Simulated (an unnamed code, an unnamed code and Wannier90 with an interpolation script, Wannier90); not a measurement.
# SnS2 (1T monolayer): quasiparticle bands by Wannier interpolation, part 2 of 3

Aim: the G0W0 bands of SnS2 (1T monolayer) along the symmetry lines, with the gap off the mesh.

unnamed code; PBE, Wannier functions and G0W0, plane waves, PAW. Known limits of the many-body steps: not at the basis limit; no spin-orbit coupling.

So far. Step 2 (PBE bands): The gap is indirect, with the least direct gap 0.23 eV higher.

## Step 4: Wannier functions by Wannier90 (S:3p Sn:5p) on 24×24×1

Localised functions give a small Hamiltonian that interpolates between mesh points at no cost.

This step: maximally localised Wannier functions from the overlaps of PBE states (plane waves, PAW).

Input file w.win:

```
num_iter = 1200
conv_tol = 1.0e-8
conv_window = 5
dis_num_iter = 4000
dis_conv_tol = 1.0e-8
dis_mix_ratio = 0.7
write_hr = true
use_ws_distance = false
num_print_cycles = 50
! dft wannier90 interface
! projections by site (counted from 0) and shell: 1 3P, 2 3P, 0 5P
! states of the run's bands (counted from 1): 1-35
num_bands = 35
num_wann  = 9
dis_win_min = -11.13
dis_win_max = 6.32
dis_froz_min = -11.13
dis_froz_max = -1.46
guiding_centres = true
shell_list = 5 1

begin unit_cell_cart
Ang
         3.70456561340538                      0.0                      0.0
        -1.85228280670269       3.2082479311953405                      0.0
                      0.0                      0.0                     29.1
end unit_cell_cart

begin atoms_frac
Sn                       0.0                      0.0                      0.5
S         0.3333333333333333       0.6666666666666666             0.5507364035
S         0.6666666666666666       0.3333333333333333             0.4492635965
end atoms_frac

mp_grid = 24 24 1

[... the mesh's points ...]
```

Launch:

```bash
OMP_NUM_THREADS=1 mpirun -n 8 wannier90.x w > wannier90.x.log
```

The program printed:

```text
TEM
                                    ------

                              Lattice Vectors (Ang)
                    a_1     3.704566   0.000000   0.000000
                    a_2    -1.852283   3.208248   0.000000
                    a_3     0.000000   0.000000  29.100000

                   Unit Cell Volume:     345.85830  (Ang^3)

                        Reciprocal-Space Vectors (Ang^-1)
                    b_1     1.696065   0.979224  -0.000000
                    b_2     0.000000   1.958448   0.000000
                    b_3     0.000000  -0.000000   0.215917

 *----------------------------------------------------------------------------*
 |   Site       Fractional Coordinate          Cartesian Coordinate (Ang)     |
 +----------------------------------------------------------------------------+
 | sn   1   0.00000   0.00000   0.50000   |    0.00000   0.00000  14.55000    |
 | s    1   0.33333   0.66667   0.55074   |   -0.00000   2.13883  16.02643    |
 | s    2   0.66667   0.33333   0.44926   |    1.85228   1.06942  13.07357    |
 *----------------------------------------------------------------------------*
                                ------------
                                K-POINT GRID
                                ------------

             Grid size = 24 x 24 x  1      Total points =  576

 *---------------------------------- MAIN ------------------------------------*
 |  Number of Wannier Functions               :                 9             |
 |  Number of Objective Wannier Functions     :                 9             |
 |  Number of input Bloch states              :                35             |
 |  Output verbosity (1=low, 5=high)          :                 1             |
 |  Timing Level (1=low, 5=high)              :                 1             |
 |  Optimisation (0=memory, 3=speed)          :                 3             |
 |  Length Unit                               :               Ang             |
 |  Post-processing setup (write *.nnkp)      :                 F             |
 |  Using Gamma-only branch of algorithms     :                 F             |
 *----------------------------------------------------------------------------*
 *------------------------------- WANNIERISE ---------------------------------*
 |  Total number of iterations                :              1200             |
 |  Number of CG steps before reset           :                 5             |
 |  Trial step length for line search         :             2.000             |
 |  Convergence tolerence                     :         0.100E-07             |
 |  Convergence window                        :                 5             |
 |  Iterations between writing output         :                50             |
 |  Iterations between backing up to disk     :               100             |
 |  Write r^2_nm to file                      :                 F             |
 |  Write xyz WF centres to file              :                 F             |
 |  Write on-site energies <0n|H|0n> to file  :                 F             |
 |  Use guiding centre to control phases      :                 T             |
 |  Use phases for initial projections        :                 F             |
 |  Iterations before starting guiding centres:                 0             |
 |  Iterations between using guiding centres  :                 1             |
 *----------------------------------------------------------------------------*
 *------------------------------- DISENTANGLE --------------------------------*
 |  Using band disentanglement                :                 T             |
 |  Total number of iterations                :              4000             |
 |  Mixing ratio                              :             0.700             |
 |  Convergence tolerence                     :         1.000E-08             |
 |  Convergence window                        :                 3             |
 *----------------------------------------------------------------------------*
 *-------------------------------- PLOTTING ----------------------------------*
 |  Plotting Hamiltonian in WF basis          :                 T             |
 *----------------------------------------------------------------------------*

 *---------------------------------- K-MESH ----------------------------------*
 +----------------------------------------------------------------------------+
 |                    Distance to Nearest-Neighbour Shells                    |
 |                    ------------------------------------                    |
 |          Shell             Distance (Ang^-1)          Multiplicity         |
 |          -----             -----------------          ------------         |
 |             1                   0.081602                      6            |
 |             2                   0.141339                      6            |
 |             3                   0.163204                      6            |
 |             4                   0.215899                     12            |
 |             5                   0.215917                      2            |
 |             6                   0.230823                     12            |
 |             7                   0.244806                      6            |
[...]
<<<      Delta < 1.000E-08  over  3 iterations     >>>
             <<< Disentanglement convergence criteria satisfied >>>

        Final Omega_I    23.59971852 (Ang^2)

 +----------------------------------------------------------------------------+

 Writing checkpoint file w.chk... done

 *------------------------------- WANNIERISE ---------------------------------*
 +--------------------------------------------------------------------+<-- CONV
 | Iter  Delta Spread     RMS Gradient      Spread (Ang^2)      Time  |<-- CONV
 +--------------------------------------------------------------------+<-- CONV

 ------------------------------------------------------------------------------
 Initial State
  WF centre and spread    1  (  0.000000,  2.138832, 16.003595 )     2.46694186
  WF centre and spread    2  (  0.000000,  2.134601, 15.968609 )     2.19532909
  WF centre and spread    3  (  0.000000,  2.143072, 15.968609 )     2.19533807
  WF centre and spread    4  (  1.852283,  1.069416, 13.096405 )     2.46694186
  WF centre and spread    5  (  1.852283,  1.073647, 13.131391 )     2.19532909
  WF centre and spread    6  (  1.852283,  1.065175, 13.131391 )     2.19533807
  WF centre and spread    7  (  0.000000, -0.000000, 14.550000 )     3.55975795
  WF centre and spread    8  (  0.000000, -0.000000, 14.550000 )     4.02116985
  WF centre and spread    9  ( -0.000000, -0.000000, 14.550000 )     4.02116985
  Sum of centres and spreads (  5.556848,  9.624744,130.950000 )    25.31731569

      0     0.253E+02     0.0000000000       25.3173156880       6.09  <-- CONV
        O_D=      0.0755224 O_OD=      1.6420748 O_TOT=     25.3173157 <-- SPRD
 ------------------------------------------------------------------------------
 Cycle:      1
  WF centre and spread    1  (  0.000000,  2.138832,-13.090429 )     2.44944751
  WF centre and spread    2  (  0.000000,  2.134337,-13.130878 )     2.18938303
  WF centre and spread    3  (  0.000000,  2.143337,-13.130876 )     2.18938058
  WF centre and spread    4  (  1.852283,  1.069416, 13.090429 )     2.44944751
[...]
WF centre and spread    7  (  0.000000, -0.000000,-14.550000 )     3.55279621
[...]
WF centre and spread    9  ( -0.000000, -0.000000,-14.550000 )     3.98907897
  Sum of centres and spreads (  5.556848,  9.624744,-14.550000 )    25.18740343

      1    -0.130E+00     0.2758399457       25.1874034310       6.11  <-- CONV
        O_D=      0.0693068 O_OD=      1.5183781 O_TOT=     25.1874034 <-- SPRD
 Delta: O_D= -0.6215554E-02 O_OD= -0.1236967E+00 O_TOT= -0.1299123E+00 <-- DLTA
 ------------------------------------------------------------------------------
 Cycle:     50
  WF centre and spread    1  (  0.000000,  2.138824,-13.059859 )     2.43297521
  WF centre and spread    2  (  0.000000,  2.133685,-13.127378 )     2.19289751
  WF centre and spread    3  (  0.000000,  2.143975,-13.127371 )     2.19283418
[...]
WF centre and spread    7  (  0.000000, -0.000000,-14.550000 )     3.41418541
[...]
WF centre and spread    9  ( -0.000000, -0.000000,-14.550000 )     3.73664410
  Sum of centres and spreads (  5.556848,  9.624744,-14.550000 )    24.52509645

     50    -0.115E-04     0.0063183480       24.5250964515       6.54  <-- CONV
        O_D=      0.0432412 O_OD=      0.8821367 O_TOT=     24.5250965 <-- SPRD
 Delta: O_D= -0.4426462E-05 O_OD= -0.7109031E-05 O_TOT= -0.1153549E-04 <-- DLTA
 ------------------------------------------------------------------------------
 Cycle:    100
[...]
WF centre and spread    8  (  0.000000, -0.000000, 14.550000 )     3.73562188
[...]
Sum of centres and spreads (  5.556848,  9.624744,-14.550000 )    24.52500992

    100    -0.154E-10     0.0000920413       24.5250099193       6.99  <-- CONV
        O_D=      0.0430117 O_OD=      0.8822797 O_TOT=     24.5250099 <-- SPRD
 Delta: O_D= -0.4630238E-09 O_OD=  0.4476290E-09 O_TOT= -0.1539746E-10 <-- DLTA
 ------------------------------------------------------------------------------

             <<<     Delta < 1.000E-08  over  5 iterations     >>>
             <<< Wannierisation convergence criteria satisfied >>>

 Final State
  WF centre and spread    1  (  0.000000,  2.138818,-13.059767 )     2.43403770
  WF centre and spread    2  (  0.000000,  2.133723,-13.127356 )     2.19306149
  WF centre and spread    3  (  0.000000,  2.143942,-13.127349 )     2.19299837
  WF centre and spread    4  (  1.852283,  1.069430, 13.059767 )     2.43403770
  WF centre and spread    5  (  1.852283,  1.074525, 13.127356 )     2.19306149
  WF centre and spread    6  (  1.852283,  1.064306, 13.127349 )     2.19299837
  WF centre and spread    7  (  0.000000, -0.000000,-14.550000 )     3.41378578
  WF centre and spread    8  (  0.000000, -0.000000, 14.550000 )     3.73561739
  WF centre and spread    9  ( -0.000000, -0.000000,-14.550000 )     3.73541159
  Sum of centres and spreads (  5.556848,  9.624744,-14.550000 )    24.52500988

         Spreads (Ang^2)       Omega I      =    23.599718517
        ================       Omega D      =     0.043010260
                               Omega OD     =     0.882281106
    Final Spread (Ang^2)       Omega Total  =    24.525009883
 ------------------------------------------------------------------------------

 Writing checkpoint file w.chk... done

 *---------------------------------------------------------------------------*
 |                               PLOTTING                                    |
 *---------------------------------------------------------------------------*

 All done: wannier90 exiting
```

Numbers from this step:

- gauge-invariant spread: 23.60 Å²
- diagonal spread: 0.04301 Å²
- off-diagonal spread: 0.8823 Å²
- total spread: 24.53 Å²
- disentanglement steps: 577
- r.m.s. interpolation error: 1.71e-4 eV
- r.m.s. error near the gap: 1.94e-4 eV

Near the gap the model misses directly solved bands by 0.2 meV r.m.s. and by 1 meV at most in the window tested. This tests the starting bands, not the corrections carried with them.

Wannier functions, by row:

```tsv
function	x (Å)	y (Å)	z (Å)	spread (Å²)	nearest atom	distance (Å)
1	0	2.139	-13.06	2.434	S2	0.014
2	0	2.134	-13.13	2.193	S2	0.054
3	0	2.144	-13.13	2.193	S2	0.054
4	1.852	1.069	13.06	2.434	S3	0.014
5	1.852	1.075	13.13	2.193	S3	0.054
6	1.852	1.064	13.13	2.193	S3	0.054
7	0	0	-14.55	3.414	Sn1	0
8	0	0	14.55	3.736	Sn1	0
9	0	0	-14.55	3.735	Sn1	0
```

Frozen up to 5.38 eV; above it the model need not follow the bands. Electronic bands along the path, in eV, zero at the valence-band top:

```tsv
point	band 10	band 11	band 12	band 13	band 14	band 15	band 16	band 17
Γ	-0.47	-0.47	-0.11	-0.11	2.31	3.79	5.40	5.40
halfway	-1.60	-1.53	-0.51	-0.06	2.54	4.88	6.37	6.55
M	-2.17	-1.90	-0.42	-0.23	1.58	4.79	6.64	7.13
halfway	-2.93	-2.21	-0.64	-0.38	2.31	5.86	6.43	7.20
K	-3.42	-3.00	-0.56	-0.56	2.66	6.46	6.46	7.52
halfway	-2.56	-1.20	-0.74	-0.27	2.82	5.57	6.01	6.73
Γ	-0.47	-0.47	-0.11	-0.11	2.31	3.79	5.40	5.40
```

The same for Kohn-Sham, solved directly:

```tsv
point	band 10	band 11	band 12	band 13	band 14	band 15	band 16	band 17
Γ	-0.47	-0.47	-0.11	-0.11	2.31	3.79	5.40	5.40
M	-2.17	-1.90	-0.42	-0.23	1.58	4.79	6.42	6.45
K	-3.42	-3.00	-0.56	-0.56	2.66	6.20	6.20	7.47
Γ	-0.47	-0.47	-0.11	-0.11	2.31	3.79	5.40	5.40
```

The first set of electronic bands as a text plot (rows in eV, shown from -4.1 to 5.4 only):

```
    5.2 |+++++                 +++                    +++++++++++
    4.8 |       +++++++++++++++                          ++
    4.4 |   ++++                                           ++
    4.0 | ++                                                 +++
    3.6 |+                                                      +
    3.2 |
    2.8 |   ++++++                    +++++++++++++++++++++++
    2.4 |+++      ++++             +++                       ++++
    2.0 |             ++        +++
    1.6 |               ++++++++
    1.2 |
    0.8 |
    0.4 |
    0.0 |***************                                   ******
   -0.4 |*****    ***********************************************
   -0.8 |*********                 ******  **********************
   -1.2 |   ******                                  **     **
   -1.6 |         ****                            **
   -2.0 |     **    ***************            ***       **
   -2.4 |       **          ****** **        **     *****
   -2.8 |         **              ** ****  **     ****
   -3.2 |           **              **** *********
   -3.6 |             **             ***************
   -3.9 |               *************
         Γ                   M           K                      Γ
```

(Continued in part 3 of 3.)

[Paths, hosts, dates, memory and timing lines, banners, echoed tables and standing remarks are left out of the program output.]

[Logs are printed without paths, hosts, clocks, repeated set-up lines and the standing remarks that a program may print on its own settings, such as how far it seeks lower states.]

[Runs of the session that timed out or met a known fault of the program may be left out.]

[Hosts, paths, dates, database ids (printed as entryN), source tags and the programs' standing remarks are cut or masked in the printed files.]
